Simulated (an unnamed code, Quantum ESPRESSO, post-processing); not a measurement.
# 1T-MgCl2, 1 layer: response to a perpendicular field, part 2 of 2

How does 1T-MgCl2, 1 layer respond to a gate-like field without added charge?

Quantum ESPRESSO 7.5; plane-wave DFT, vdW-DF-cx, GBRV ultrasoft pseudopotentials made under PBE; geometry and cross-check by the unnamed code with PAW datasets.

So far. Step 13 (Band structure: field -0.2 V/Å): Along this path the valence top lies at Γ and the conduction bottom at Γ. Step 14 (Density by pp.x): The density integrates to 24.000 electrons, as the 24 of the input ask.

### Step 16. Charge moved by a field of 0.2 V/Å (continued)

Running integral, electrons below z against z:

| z (Å) | running integral, electrons below z (e/Å²) |
| --- | --- |
| 3.5 | 7.1e-8 |
| 4.0 | 2.8e-7 |
| 4.5 | 1.1e-6 |
| 5.0 | 4.0e-6 |
| 5.5 | 1.4e-5 |
| 6.0 | 4.4e-5 |
| 6.5 | 1.2e-4 |
| 7.0 | 3.3e-4 |
| 7.5 | 6.7e-4 |
| 8.0 | 8.9e-4 |
| 8.5 | 9.3e-4 |
| 9.0 | 7.8e-4 |
| 9.5 | 6.4e-4 |
| 10.0 | 7.5e-4 |
| 10.5 | 9.2e-4 |
| 11.0 | 9.0e-4 |
| 11.5 | 7.2e-4 |
| 12.0 | 3.7e-4 |
| 12.5 | 1.4e-4 |
| 13.0 | 4.7e-5 |
| 13.5 | 1.5e-5 |
| 14.0 | 4.1e-6 |
| 14.5 | 1.0e-6 |
| 15.0 | 2.5e-7 |
| 15.5 | 5.9e-8 |

### Step 17. Polarisability from the dipole between 0 and 0.1 V/A

This step gave:

| Quantity | Value |
| --- | --- |
| change of slope in the vacuum | 0.10000 eV/Å |
| polarisability a cell | 3.487 Å³ |
| sheet polarisability 4πα/A | 3.756 Å |

Change of the potential energy, second field less first against z:

```csv
z (Å),"change of the potential energy, second field less first (eV)"
0,-0.385
1,-0.671
2,-0.571
3,-0.471
4,-0.371
5,-0.271
6,-0.173
7,-0.0843
8,-0.0401
9,-0.0218
10,0.0160
11,0.0368
12,0.0721
13,0.155
14,0.254
15,0.353
16,0.453
17,0.553
18,0.653
19,-0.0261
```

### Step 18. Dipole against field

Table of dipole along the normal, dipole moment by applied field:

| applied field (V/Å) | dipole along the normal, dipole moment (e·Å) |
| --- | --- |
| -0.200 | -0.0484 |
| 0.000 | 0 |
| 0.100 | 0.0242 |
| 0.200 | 0.0484 |

### Step 19. Cross-check with the unnamed code: field 0.1 V/Å

As a check, the same structure is run in the unnamed code.

Level of this step: plane-wave DFT, PBE, unnamed-code PAW (unnamed code).

Input file input.yaml:

```yaml
crystal:
  lattice:
    - [3.6700703405, 0.0, 0.0]
    - [-1.8350351702, 3.1783741485, 0.0]
    - [0.0, 0.0, 19.1879856032]
  atoms:
    - { symbol: Cl, position: [0.6666666667, 0.3333333333, 0.4283165502] }
    - { symbol: Mg, position: [0.0, 0.0, 0.4999999369] }
    - { symbol: Cl, position: [0.3333333333, 0.6666666667, 0.571683513] }
kpoints:
  mp_grid: { grid: [12, 12, 1] }
hamiltonian:
  xc: pbe
scf:
  occupations: { method: fermi_dirac, width: 0.054 }
  convergence: { dr2_threshold: 1.0e-09 }
efield:
  axis: 3
  dipole_correction: true
  ramp_position: 0.97
  ramp_width: 0.04
  amplitude: 0.1
output:
  write_potential: true
  write_density: true
  volumetric_format: npy
```

On the command line:

```
$ dft run input.yaml --threads 4 --pin off --max-ram 8192MiB --backend cpu --events-out ev --progress --plain --runs-dir out
```

It took 4.2 s on 4 threads of Arm Neoverse N1, shared host; peak memory 0.41 GiB.

Read from the output:

* free energy: -4088.4079 eV
* Fermi energy: -2.168 eV
* gap by band count: 5.973 eV
* dipole along the normal: 0.02409 e·Å

At 0.1 V/Å the unnamed code's dipole is 0.0241 e Å against 0.0242 from pw.x, under another functional.

### Step 20. The same in the unnamed code: field -0.1 V/Å

input.yaml, as its differences from the input of step 19:

```diff
@@ -21,3 +21,3 @@
   ramp_width: 0.04
-  amplitude: 0.1
+  amplitude: -0.1
 output:
```

The job ended after 4.3 s (4 threads; peak memory 0.42 GiB; 16 s of CPU time).

This step gave:

- Fermi energy: -2.198 eV
- dipole along the normal: -0.02409 e·Å

### Step 21. Dipole against field, the unnamed code

Dipole along the normal, dipole moment against applied field:

| applied field (V/Å) | dipole along the normal, dipole moment (e·Å) |
| --- | --- |
| -0.1000 | -0.0241 |
| 0.0000 | -2.6e-5 |
| 0.1000 | 0.0241 |

### Step 22. SCF with pw.x, with degauss = 0.05 and nosym = True

A sensitivity test on the input.

Level of this step: plane-wave DFT, vdW-DF-cx, GBRV ultrasoft pseudopotentials made under PBE (Quantum ESPRESSO 7.5). input_dft overrides the functional of the files.

Input file f1.w0.in:

```
&control
  prefix = 'f1.w0'
  outdir = './out'
  pseudo_dir = './pseudo'
  calculation = 'scf'
  tprnfor = .true.
  tefield = .true.
  dipfield = .true.
/
&system
  ibrav = 0
  nat = 3
  ntyp = 2
  ecutwfc = 40
  ecutrho = 200
  input_dft = 'vdw-df-cx'
  occupations = 'smearing'
  smearing = 'fd'
  degauss = 0.05
  edir = 3
  emaxpos = 0.97
  eopreg = 0.04
  eamp = 0.00194469
  nosym = .true.
/
&electrons
  conv_thr = 1e-09
  mixing_beta = 0.4
  electron_maxstep = 120
  mixing_mode = 'plain'
/
ATOMIC_SPECIES
  Cl  35.4500  cl_pbe_v1.4.uspp.F.UPF
  Mg  24.3050  mg_pbe_v1.4.uspp.F.UPF
CELL_PARAMETERS angstrom
  3.67007034047250 0.00000000000000 0.00000000000000
  -1.83503517023625 3.17837414852499 -0.00000000000000
  0.00000000000000 0.00000000000000 19.18798560320000
ATOMIC_POSITIONS crystal
  Cl  0.666666666667 0.333333333333 0.428316550165
  Mg  -0.000000000000 0.000000000000 0.499999936859
  Cl  0.333333333333 0.666666666667 0.571683512976
K_POINTS automatic
  12 12 1 0 0 0
```

On the command line:

```
$ OMP_NUM_THREADS=1 mpirun -n 4 pw.x -nk 4 -in f1.w0.in > f1.w0.out
```

The changed values were drawn from a wide range, not chosen for quality; the comparison shows what they did here together.

Beside the run it was changed from:

```
                     quantity   this run  unchanged run  difference
dipole along the normal (e·Å)    0.03104        0.02421      0.0068
             free energy (eV)  -2614.005      -2613.981      -0.024
               SCF iterations         10              7
```

The free energy moves by -7.9 meV an atom.

This run starts from superposed atoms, the unchanged one from a saved density, so their iteration counts don't compare.

The free energy holds the smearing's entropy term, so it moves with degauss by construction.

The physical values in this table move by up to 28 %.

### Step 23. Worked from the printed numbers

α = Δp/E = (0.02421 − (0.00000)) e Å / 0.1 V/Å = 0.2421 e Å²/V; times e/(4πε₀) = 14.40 V Å this is 3.487 Å³. With A = 11.665 Å², 4πα/A = 3.756 Å.

### Step 24. What came out

```
polarisability along the normal, a cell    : 3.49 Å³
sheet polarisability 4πα/A                 : 3.76 Å
dipole without a field                     : 0 e·Å
Kohn-Sham ionisation potential, upper face : 8.35 eV
gap along the path at 0 V/Å                : 5.97 eV
gap along the path at 0.2 V/Å              : 5.92 eV
gap along the path at -0.2 V/Å             : 5.92 eV
```

What this shows: The sheet answers a field with a polarisability of 3.49 Å³ a cell, or 4πα/A = 3.76 Å (vdW-DF-cx, GBRV ultrasoft (made under PBE)). In pw.x the dipole follows the field linearly over the range tried. A perfect conductor 3.76 Å thick would screen alike; the outer atoms lie 2.75 Å apart. At 0.1 V/Å the sheet takes 0.376 eV off the potential drop. At 0.2 V/Å the gap along the path goes from 5.97 to 5.92 eV. Quantum ESPRESSO and the unnamed code give 3.487 and 3.469 Å³ for the polarisability (pw.x from 0 and 0.1 V/Å, the unnamed code from ±0.1 V/Å, under PBE), which agree. The ions stay at their zero-field places, so this is the electrons' response alone. Semilocal gaps are too small, and in strong fields empty levels can belong to the vacuum.

[Logs are printed without paths, hosts, clocks, repeated set-up lines and the standing remarks that a program may print on its own settings, such as how far it seeks lower states.]

[Hosts, paths, dates, database ids (printed as entryN), source tags and the programs' standing remarks are cut or masked in the printed files.]

[Maps of the electrostatic potential energy from the unnamed code leave out the sawtooth potential of an applied field or a dipole correction, so their vacuum need not be flat; planar profiles and work functions include it.]
